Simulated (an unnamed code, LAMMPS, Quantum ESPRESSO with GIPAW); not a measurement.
# Melt-quench, DFT and GIPAW on a model lanthanum aluminosilicate glass, part 2 of 3

LAMMPS, the unnamed code and Quantum ESPRESSO with GIPAW; PBE.

So far. Step 1 (Melt and quench): After the quench: divalent ions replaced, three for two, by La3.

### Step 3. Field gradients

Quadrupolar couplings follow from the ground-state density, with its shape near the nuclei restored by PAW, so they come from a single point.

This step: DFT, PBE, plane waves, PAW, scalar-relativistic, field gradients; PAW set soft_1, on the relaxed atoms.

Contents of input.yaml:

```yaml
crystal:
  lattice:
    - [6.97668865, -0.2363168, 0.05943638]
    - [-0.2363168, 7.03476616, 0.46540169]
    - [0.05943638, 0.46540169, 7.35370857]
  atoms:
    - { symbol: Si, position: [0.44529961, 0.0788439, 0.69061093] }
    - { symbol: Si, position: [0.65255751, 0.87568832, 0.43337867] }
[... 18 atom lines left out ...]
    - { symbol: O, position: [0.57591502, 0.28640512, 0.66261063] }
    - { symbol: O, position: [0.23246556, 0.41514439, 0.99110555] }
    - { symbol: O, position: [0.47264142, 1.00587698, 0.48764152] }
    - { symbol: O, position: [0.88864102, 0.0771562, 0.92763131] }
    - { symbol: O, position: [0.20601665, 0.64401922, 0.69033722] }
    - { symbol: O, position: [0.64100236, 0.85411357, 0.21577141] }
  symmetry: { detect: false }
kpoints:
  mp_grid: { grid: [2, 2, 2] }
scf:
  occupations: { method: fixed }
hamiltonian:
  xc: pbe
  pseudopotentials: { kind: paw, frozen_core: stored, paw: { folder: soft_1 } }
output:
  forces: true
  stress: true
  efg:
    quadrupole_moments_barn: { La: 0.206, Al: 0.1466, Ca: -0.0408, O: -0.02558 }
  write_density: true
  write_potential: true
  elf: true
  volumetric_format: npy
```

The run is started by

```console
$ dft run input.yaml --threads 4 --pin off --max-ram 14336MiB --backend cpu --events-out ev --progress --plain --runs-dir out
```

Output:

```text
[... set-up, SCF cycles and energies left out ...]
--- PAW observables at the nuclei: V_zz in 10²¹ V/m², potentials from the cell's mean, atoms counted from 1 ---
  atom   1  Si V_zz =    -1.925076   η = 0.7649   by run symmetry: not_imposed
            electrostatic potential = -1357.115900 V   contact ρ = none
  atom   2  Si V_zz =    +2.383538   η = 0.7532   by run symmetry: not_imposed
            electrostatic potential = -1357.659826 V   contact ρ = none
  atom   3  Si V_zz =    +1.889075   η = 0.7892   by run symmetry: not_imposed
            electrostatic potential = -1358.161316 V   contact ρ = none
  atom   4  La V_zz =   +22.279549   η = 0.2078   by run symmetry: not_imposed   C_q = +110.9757 MHz
            electrostatic potential = -9871.651606 V   contact ρ = none
  atom   5  La V_zz =   -13.387576   η = 0.9820   by run symmetry: not_imposed   C_q = -66.6843 MHz
            electrostatic potential = -9871.373447 V   contact ρ = none
  atom   6  Al V_zz =    -4.040342   η = 0.3103   by run symmetry: not_imposed   C_q = -14.3221 MHz
            electrostatic potential = -1228.574548 V   contact ρ = none
  atom   7  Al V_zz =    -3.279954   η = 0.4541   by run symmetry: not_imposed   C_q = -11.6267 MHz
            electrostatic potential = -1229.078273 V   contact ρ = none
  atom   8  Al V_zz =    +2.277564   η = 0.8601   by run symmetry: not_imposed   C_q = +8.0734 MHz
            electrostatic potential = -1229.125971 V   contact ρ = none
  atom   9  Al V_zz =    -2.211255   η = 0.4727   by run symmetry: not_imposed   C_q = -7.8384 MHz
            electrostatic potential = -1228.932785 V   contact ρ = none
  atom  10  Ca V_zz =    -5.160301   η = 0.7235   by run symmetry: not_imposed   C_q = +5.0908 MHz
            electrostatic potential = -2214.598648 V   contact ρ = none
  atom  11  O  V_zz =    +4.942375   η = 0.5271   by run symmetry: not_imposed   C_q = -3.0570 MHz
            electrostatic potential = -622.668117 V   contact ρ = none
  atom  12  O  V_zz =    -5.552829   η = 0.9881   by run symmetry: not_imposed   C_q = +3.4345 MHz
            electrostatic potential = -621.631348 V   contact ρ = none
  atom  13  O  V_zz =    -5.783234   η = 0.9909   by run symmetry: not_imposed   C_q = +3.5771 MHz
            electrostatic potential = -621.920605 V   contact ρ = none
  atom  14  O  V_zz =    +3.986421   η = 0.5781   by run symmetry: not_imposed   C_q = -2.4657 MHz
            electrostatic potential = -622.855369 V   contact ρ = none
  atom  15  O  V_zz =    -4.218310   η = 0.3959   by run symmetry: not_imposed   C_q = +2.6091 MHz
            electrostatic potential = -622.485262 V   contact ρ = none
  atom  16  O  V_zz =    +6.233293   η = 0.6493   by run symmetry: not_imposed   C_q = -3.8554 MHz
            electrostatic potential = -621.603349 V   contact ρ = none
  atom  17  O  V_zz =    +5.377529   η = 0.7841   by run symmetry: not_imposed   C_q = -3.3261 MHz
            electrostatic potential = -621.997185 V   contact ρ = none
  atom  18  O  V_zz =    +3.056182   η = 0.7153   by run symmetry: not_imposed   C_q = -1.8903 MHz
            electrostatic potential = -622.519593 V   contact ρ = none
  atom  19  O  V_zz =    +3.856127   η = 0.8587   by run symmetry: not_imposed   C_q = -2.3851 MHz
            electrostatic potential = -622.419959 V   contact ρ = none
  atom  20  O  V_zz =    +4.741787   η = 0.9724   by run symmetry: not_imposed   C_q = -2.9329 MHz
            electrostatic potential = -622.382853 V   contact ρ = none
  atom  21  O  V_zz =    +5.909428   η = 0.1939   by run symmetry: not_imposed   C_q = -3.6551 MHz
            electrostatic potential = -621.388475 V   contact ρ = none
  atom  22  O  V_zz =    +6.481720   η = 0.4569   by run symmetry: not_imposed   C_q = -4.0091 MHz
            electrostatic potential = -622.092858 V   contact ρ = none
  atom  23  O  V_zz =    +7.915137   η = 0.6583   by run symmetry: not_imposed   C_q = -4.8957 MHz
            electrostatic potential = -621.222422 V   contact ρ = none
  atom  24  O  V_zz =    +3.654927   η = 0.8593   by run symmetry: not_imposed   C_q = -2.2607 MHz
            electrostatic potential = -622.938755 V   contact ρ = none
  atom  25  O  V_zz =    +4.027589   η = 0.1509   by run symmetry: not_imposed   C_q = -2.4912 MHz
            electrostatic potential = -622.640786 V   contact ρ = none
  atom  26  O  V_zz =    +5.744647   η = 0.7334   by run symmetry: not_imposed   C_q = -3.5532 MHz
            electrostatic potential = -621.930367 V   contact ρ = none
--- Band table (eV; the first three rows and the last of 8) ---
[...]
```

Elapsed: 9.4 s, on 4 threads of Arm Neoverse V2, shared host; peak memory 0.95 GiB.

The largest coupling is 111.0 MHz, on La4 (La[7]).

### Step 4. The SCF step for GIPAW

The magnetic response is built on the occupied wave functions of its own program, converged tightly since errors pass straight into the currents.

A patched development version of Quantum ESPRESSO. The PAW files were made with ld1.x from the pslibrary 1.0.0 recipes, with GIPAW reconstruction switched on.

Contents of scf.in:

```
&control
  calculation = 'scf'
  prefix = 'x'
  outdir = './tmp/'
  pseudo_dir = './'
/
&system
  ibrav = 0
  nat = 26
  ntyp = 5
  ecutwfc = 75
  ecutrho = 540
  nbnd = 76
  nosym = .true.
/
&electrons
  conv_thr = 1.0d-09
  mixing_beta = 0.7
  electron_maxstep = 100
/
ATOMIC_SPECIES
  Si 28.085 Si.pbe-n-kjpaw_psl.1.0.0-gipaw.UPF
  La 138.905 La.pbe-spfn-kjpaw_psl.1.0.0-gipaw.UPF
  Al 26.982 Al.pbe-n-kjpaw_psl.1.0.0-gipaw.UPF
  Ca 40.078 Ca.pbe-spn-kjpaw_psl.1.0.0-gipaw.UPF
  O 15.999 O.pbe-n-kjpaw_psl.1.0.0-gipaw.UPF
CELL_PARAMETERS angstrom
  6.97668865 -0.23631680 0.05943638
  -0.23631680 7.03476616 0.46540169
  0.05943638 0.46540169 7.35370857
ATOMIC_POSITIONS crystal
  Si 0.44529961 0.07884390 0.69061093
  Si 0.65255751 0.87568832 0.43337867
  Si 0.09345774 0.57395620 0.88677149
  La 0.56370820 0.56049678 0.87299005
  La 0.10262364 0.72012393 0.38967485
  Al 0.60646341 0.45337414 0.44751372
  Al 0.33191094 0.26663452 0.17781172
  Al 0.66363879 1.04010142 0.02942590
  Al 0.11222264 0.99610337 0.97370020
  Ca 0.93337054 0.22808865 0.63685833
  O 0.87743251 0.49546842 0.84654587
  O 0.53464289 0.92973842 0.85246751
  O 0.58788927 0.66666846 0.54985130
  O 0.85859268 0.46811742 0.40180565
  O 0.20027195 0.04398235 0.18875206
  O 0.22278090 0.09472012 0.75118193
  O 0.09792955 0.74241981 0.02375955
  O 0.55970474 0.24973099 0.07193235
  O 0.38341758 0.42605139 0.33885129
  O 0.86575690 0.94955390 0.48865100
  O 0.57591502 0.28640512 0.66261063
  O 0.23246556 0.41514439 0.99110555
  O 0.47264142 1.00587698 0.48764152
  O 0.88864102 0.07715620 0.92763131
  O 0.20601665 0.64401922 0.69033722
  O 0.64100236 0.85411357 0.21577141
K_POINTS automatic
  2 2 2 1 1 1
```

The run is started by

```console
$ mpirun -np 4 pw.x -nk 2 -in scf.in > scf.out
```

Output:

```text
bravais-lattice index     =            0
     lattice parameter (alat)  =      13.1921  a.u.
     unit-cell volume          =    2422.3529 (a.u.)^3
     number of atoms/cell      =           26
     number of atomic types    =            5
     number of electrons       =       152.00
     number of Kohn-Sham states=           76
     kinetic-energy cutoff     =      75.0000  Ry
     charge density cutoff     =     540.0000  Ry
     scf convergence threshold =      1.0E-09
     mixing beta               =       0.7000
     number of iterations used =            8  plain     mixing
     Exchange-correlation= SLA-PW-PBX-PBC
                           (   1   4   3   4   0   0   0)
[...]
Si                4.00    28.08500     Si( 1.00)
     La               11.00   138.90500     La( 1.00)
     Al                3.00    26.98200     Al( 1.00)
     Ca               10.00    40.07800     Ca( 1.00)
     O                 6.00    15.99900     O ( 1.00)

     No symmetry found
[...]
number of k points=     4
[...]
Dense  grid:   513371 G-vectors     FFT dimensions: ( 100, 100, 108)

     Smooth grid:   212633 G-vectors     FFT dimensions: (  75,  75,  80)

     Check: negative core charge=   -0.000001

     Initial potential from superposition of free atoms

     starting charge     151.9248, renormalised to     152.0000
     Starting wfcs are  140 randomized atomic wfcs

     Self-consistent Calculation

     iteration #  1     ecut=    75.00 Ry     beta= 0.70
     Davidson diagonalization with overlap
     ethr =  1.00E-02,  avg # of iterations =  2.0

     total energy              =   -2013.27155636 Ry
     estimated scf accuracy    <       8.49608033 Ry

     iteration #  2     ecut=    75.00 Ry     beta= 0.70
     Davidson diagonalization with overlap
     ethr =  5.59E-03,  avg # of iterations =  5.2

     total energy              =   -2017.21335406 Ry
     estimated scf accuracy    <       5.32919752 Ry

     iteration #  3     ecut=    75.00 Ry     beta= 0.70
     Davidson diagonalization with overlap
     ethr =  3.51E-03,  avg # of iterations =  2.0

     total energy              =   -2016.82470942 Ry
     estimated scf accuracy    <       1.42230378 Ry

     iteration #  4     ecut=    75.00 Ry     beta= 0.70
     Davidson diagonalization with overlap
     ethr =  9.36E-04,  avg # of iterations =  6.8

     total energy              =   -2018.25402943 Ry
     estimated scf accuracy    <       0.93981407 Ry

     iteration #  5     ecut=    75.00 Ry     beta= 0.70
     Davidson diagonalization with overlap
     ethr =  6.18E-04,  avg # of iterations =  1.5

     total energy              =   -2017.80951518 Ry
     estimated scf accuracy    <       0.59127848 Ry

     iteration #  6     ecut=    75.00 Ry     beta= 0.70
     Davidson diagonalization with overlap
     ethr =  3.89E-04,  avg # of iterations = 11.0

     total energy              =   -2018.31280849 Ry
     estimated scf accuracy    <       2.15939666 Ry

[...]
c_bands:  1 eigenvalues not converged
     c_bands: 1 eigenvalues not converged on the other pools
[...]
total energy              =   -2018.21093018 Ry
[...]
iteration # 42     ecut=    75.00 Ry     beta= 0.70
     Davidson diagonalization with overlap
     ethr =  2.95E-12,  avg # of iterations =  1.8

     total energy              =   -2018.21093018 Ry
     estimated scf accuracy    <          7.5E-09 Ry

     iteration # 43     ecut=    75.00 Ry     beta= 0.70
     Davidson diagonalization with overlap
     ethr =  2.95E-12,  avg # of iterations =  7.5

     total energy              =   -2018.21093018 Ry
     estimated scf accuracy    <          1.6E-09 Ry

     iteration # 44     ecut=    75.00 Ry     beta= 0.70
     Davidson diagonalization with overlap
     ethr =  1.05E-12,  avg # of iterations =  2.5

     End of self-consistent calculation
     [one-electron energies left out]

!    total energy              =   -2018.21093018 Ry
     total all-electron energy =    -41429.046588 Ry
     estimated scf accuracy    <          7.1E-10 Ry

     The total energy is the sum of the following terms:
     one-electron contribution =    -280.44559851 Ry
     hartree contribution      =     231.43782398 Ry
     xc contribution           =    -308.83193341 Ry
     ewald contribution        =    -534.34510965 Ry
     one-center paw contrib.   =   -1126.02611259 Ry

     convergence has been achieved in  44 iterations
[...]
JOB DONE.
```

### Step 5. Shieldings

A weak, long-wave magnetic field induces currents, and the field that they make at each nucleus is its shielding.

Contents of nmr.in:

```
&inputgipaw
  job = 'nmr'
  prefix = 'x'
  tmp_dir = './tmp/'
  restart_mode = 'from_scratch'
  verbosity = 'low'
  q_gipaw = 0.01
  spline_ps = .true.
  conv_threshold = 1.0d-12
  use_nmr_macroscopic_shape = .false.
  pawproj(1) = .true.
  pawproj(2) = .true.
  pawproj(3) = .true.
  pawproj(4) = .true.
  pawproj(5) = .true.
/
```

The run is started by

```console
$ mpirun -np 4 gipaw.x -in nmr.in > nmr.out
```

Output:

```text
[banner, memory and clock lines left out]
[a note of our patched build left out]

     Parallelizing q-star over 1 images

     IMPORTANT: XC functional enforced from input :
     Exchange-correlation= PBE
                           (   1   4   3   4   0   0   0)
     Any further DFT definition will be discarded
     Please, verify this is what you really want

     Check: negative core charge=   -0.000001
[...]
projs nearly linearly dependent: l=0  n1,n2= 1, 2  s=  0.99388550
[...]
projs nearly linearly dependent: l=0  n1,n2= 1, 2  s=  0.99170024
[...]
alpha_pv=     75.8289 eV

     spline_ps is .false., expect some extrapolation errors

     q-space interpolation up to    90.00 Rydberg

     GIPAW job: nmr
     NMR macroscopic correction: no
[...]
Computing the magnetic susceptibility     isolve=0    ethr=  0.1000E-11
     Starting from scratch
     k-point #    1 of     4      pool #  1
[...]
End of magnetic susceptibility calculation

     f-sum rule (1st term):
          -149.6070         -0.0071          0.0066
            -0.0087       -149.6189         -0.0009
             0.0054         -0.0005       -149.6290

     f-sum rule (2nd term):
            -2.8282          0.0040         -0.0052
             0.0042         -2.8382          0.0097
            -0.0050          0.0100         -2.8332

     f-sum rule (should be  -152.5041):
          -152.4352         -0.0031          0.0014
            -0.0045       -152.4570          0.0088
             0.0004          0.0095       -152.4622

[... susceptibilities left out ...]
     Contributions to the NMR chemical shifts: -------------------------------

     Macroscopic shape contribution in ppm:                    0.00
             0.0000          0.0000          0.0000
             0.0000          0.0000          0.0000
             0.0000          0.0000          0.0000

     Core contribution in ppm:

     Atom  1  Si  pos: (  0.448239  0.110419  0.736536)  core sigma:         837.79
     Atom  2  Si  pos: (  0.626206  0.889242  0.520456)  core sigma:         837.79
     Atom  3  Si  pos: (  0.081521  0.634337  0.973183)  core sigma:         837.79
     Atom  4  La  pos: (  0.551824  0.603936  0.961772)  core sigma:        6275.62
     Atom  5  La  pos: (  0.081501  0.748181  0.459365)  core sigma:        6275.62
     Atom  6  Al  pos: (  0.594557  0.466174  0.506799)  core sigma:         766.76
     Atom  7  Al  pos: (  0.324197  0.269309  0.207908)  core sigma:         766.76
     Atom  8  Al  pos: (  0.628276  1.027617  0.105988)  core sigma:         766.76
     Atom  9  Al  pos: (  0.086725  1.064899  1.093057)  core sigma:         766.76
     Atom 10  Ca  pos: (  0.930503  0.240709  0.694018)  core sigma:        1265.05
     Atom 11  O   pos: (  0.867333  0.526023  0.932252)  core sigma:         271.07
     Atom 12  O   pos: (  0.510102  0.975640  0.964523)  core sigma:         271.07
     Atom 13  O   pos: (  0.569645  0.688565  0.628662)  core sigma:         271.07
     Atom 14  O   pos: (  0.845644  0.469449  0.461779)  core sigma:         271.07
     Atom 15  O   pos: (  0.200268  0.050126  0.203468)  core sigma:         271.07
[...]
Atom 26  O   pos: (  0.613536  0.853385  0.289692)  core sigma:         271.07

     Bare contribution in ppm:

     Atom  1  Si  pos: (  0.448239  0.110419  0.736536)  bare sigma:         -27.27
[...]
Atom  2  Si  pos: (  0.626206  0.889242  0.520456)  bare sigma:         -27.57
[...]
Atom  3  Si  pos: (  0.081521  0.634337  0.973183)  bare sigma:         -27.28
[...]
Atom  4  La  pos: (  0.551824  0.603936  0.961772)  bare sigma:          10.64
[...]
Atom  5  La  pos: (  0.081501  0.748181  0.459365)  bare sigma:           4.65
[...]
Atom  2  Si  pos: (  0.626206  0.889242  0.520456)  Total sigma:         400.69
[...]
Si      2    anisotropy:     54.90    eta:    0.9159
[...]
Atom  3  Si  pos: (  0.081521  0.634337  0.973183)  Total sigma:         416.02
[...]
Si      3    anisotropy:     31.95    eta:    0.8097
[...]
Atom  4  La  pos: (  0.551824  0.603936  0.961772)  Total sigma:        4151.27
[...]
La      4    anisotropy:   -578.49    eta:    0.5618
[...]
Atom  5  La  pos: (  0.081501  0.748181  0.459365)  Total sigma:        4075.11
[...]
La      5    anisotropy:   -535.20    eta:    0.6477
[...]
Atom  6  Al  pos: (  0.594557  0.466174  0.506799)  Total sigma:         491.21
[...]
Al      6    anisotropy:     98.33    eta:    0.3670
[...]
Atom  7  Al  pos: (  0.324197  0.269309  0.207908)  Total sigma:         485.50
[...]
Al      7    anisotropy:     77.22    eta:    0.6878
[...]
Atom  8  Al  pos: (  0.628276  1.027617  0.105988)  Total sigma:         484.32
[...]
Al      8    anisotropy:    -43.63    eta:    0.9360
[...]
Atom  9  Al  pos: (  0.086725  1.064899  1.093057)  Total sigma:         486.14
[...]
Al      9    anisotropy:     34.54    eta:    0.7572
[...]
Atom 10  Ca  pos: (  0.930503  0.240709  0.694018)  Total sigma:        1078.54
[...]
Ca     10    anisotropy:    133.75    eta:    0.3296
[...]
Atom 11  O   pos: (  0.867333  0.526023  0.932252)  Total sigma:          -7.12
[...]
O      11    anisotropy:    348.80    eta:    0.0552
[...]
Atom 12  O   pos: (  0.510102  0.975640  0.964523)  Total sigma:         136.59
[...]
O      12    anisotropy:     80.32    eta:    0.7224
[...]
Atom 13  O   pos: (  0.569645  0.688565  0.628662)  Total sigma:         102.16
[...]
O      13    anisotropy:    121.49    eta:    0.2193
[...]
Atom 14  O   pos: (  0.845644  0.469449  0.461779)  Total sigma:         -71.53
[...]
O      14    anisotropy:    353.07    eta:    0.0209
[...]
Atom 15  O   pos: (  0.200268  0.050126  0.203468)  Total sigma:         129.93
[...]
O      15    anisotropy:    136.35    eta:    0.4841
[...]
Atom 16  O   pos: (  0.225834  0.137988  0.799505)  Total sigma:         182.99
[...]
O      16    anisotropy:     79.49    eta:    0.1752
[...]
Atom 17  O   pos: (  0.072940  0.746413  0.075357)  Total sigma:         146.05
[...]
O      17    anisotropy:     71.83    eta:    0.9300
[...]
Atom 18  O   pos: (  0.551522  0.237505  0.097188)  Total sigma:          99.61
[...]
O      18    anisotropy:   -150.96    eta:    0.8808
[...]
Atom 19  O   pos: (  0.371646  0.438947  0.388613)  Total sigma:         178.59
[...]
O      19    anisotropy:     33.33    eta:    0.8854
[...]
Atom 20  O   pos: (  0.837246  0.960145  0.585419)  Total sigma:          54.67
[...]
O      20    anisotropy:    151.27    eta:    0.3847
[...]
Atom 21  O   pos: (  0.571510  0.313292  0.721990)  Total sigma:         145.90
[...]
O      21    anisotropy:     65.78    eta:    0.7698
[...]
Atom 22  O   pos: (  0.226709  0.476550  1.073684)  Total sigma:         105.23
[...]
O      22    anisotropy:   -123.20    eta:    0.3658
[...]
Atom 23  O   pos: (  0.442455  1.030142  0.584764)  Total sigma:         170.46
[...]
O      23    anisotropy:     40.55    eta:    0.1294
[...]
Atom 24  O   pos: (  0.893386  0.109512  0.989874)  Total sigma:         173.81
[...]
O      24    anisotropy:     59.29    eta:    0.6566
[...]
Atom 25  O   pos: (  0.189968  0.688034  0.771889)  Total sigma:         -23.32
[...]
O      25    anisotropy:    303.09    eta:    0.4563
[...]
Atom 26  O   pos: (  0.613536  0.853385  0.289692)  Total sigma:         193.24
[...]
O      26    anisotropy:     50.10    eta:    0.4438
[...]
```

This build of gipaw.x prints that it isn't audited and that its numbers are no references by themselves.

The f-sum rule, a check on cutoff and mesh, is missed by at most 0.069 electrons on its diagonal, or 0.003 an atom.

(Part 2 of 3 ends here.)

[Banner, clock, file and message-heading lines were taken out of the pw.x and gipaw.x logs.]

[Logs are printed without paths, hosts, clocks, repeated set-up lines and the standing remarks that a program may print on its own settings, such as how far it seeks lower states.]

[Hosts, paths, dates, database ids (printed as entryN), source tags and the programs' standing remarks are cut or masked in the printed files.]

[Where a shifted k mesh is named, it is that of the shielding runs; field gradients and relaxations by the unnamed code can have run on the unshifted mesh.]

[This study's Quantum ESPRESSO runs used a patched development version (8.0dev).]
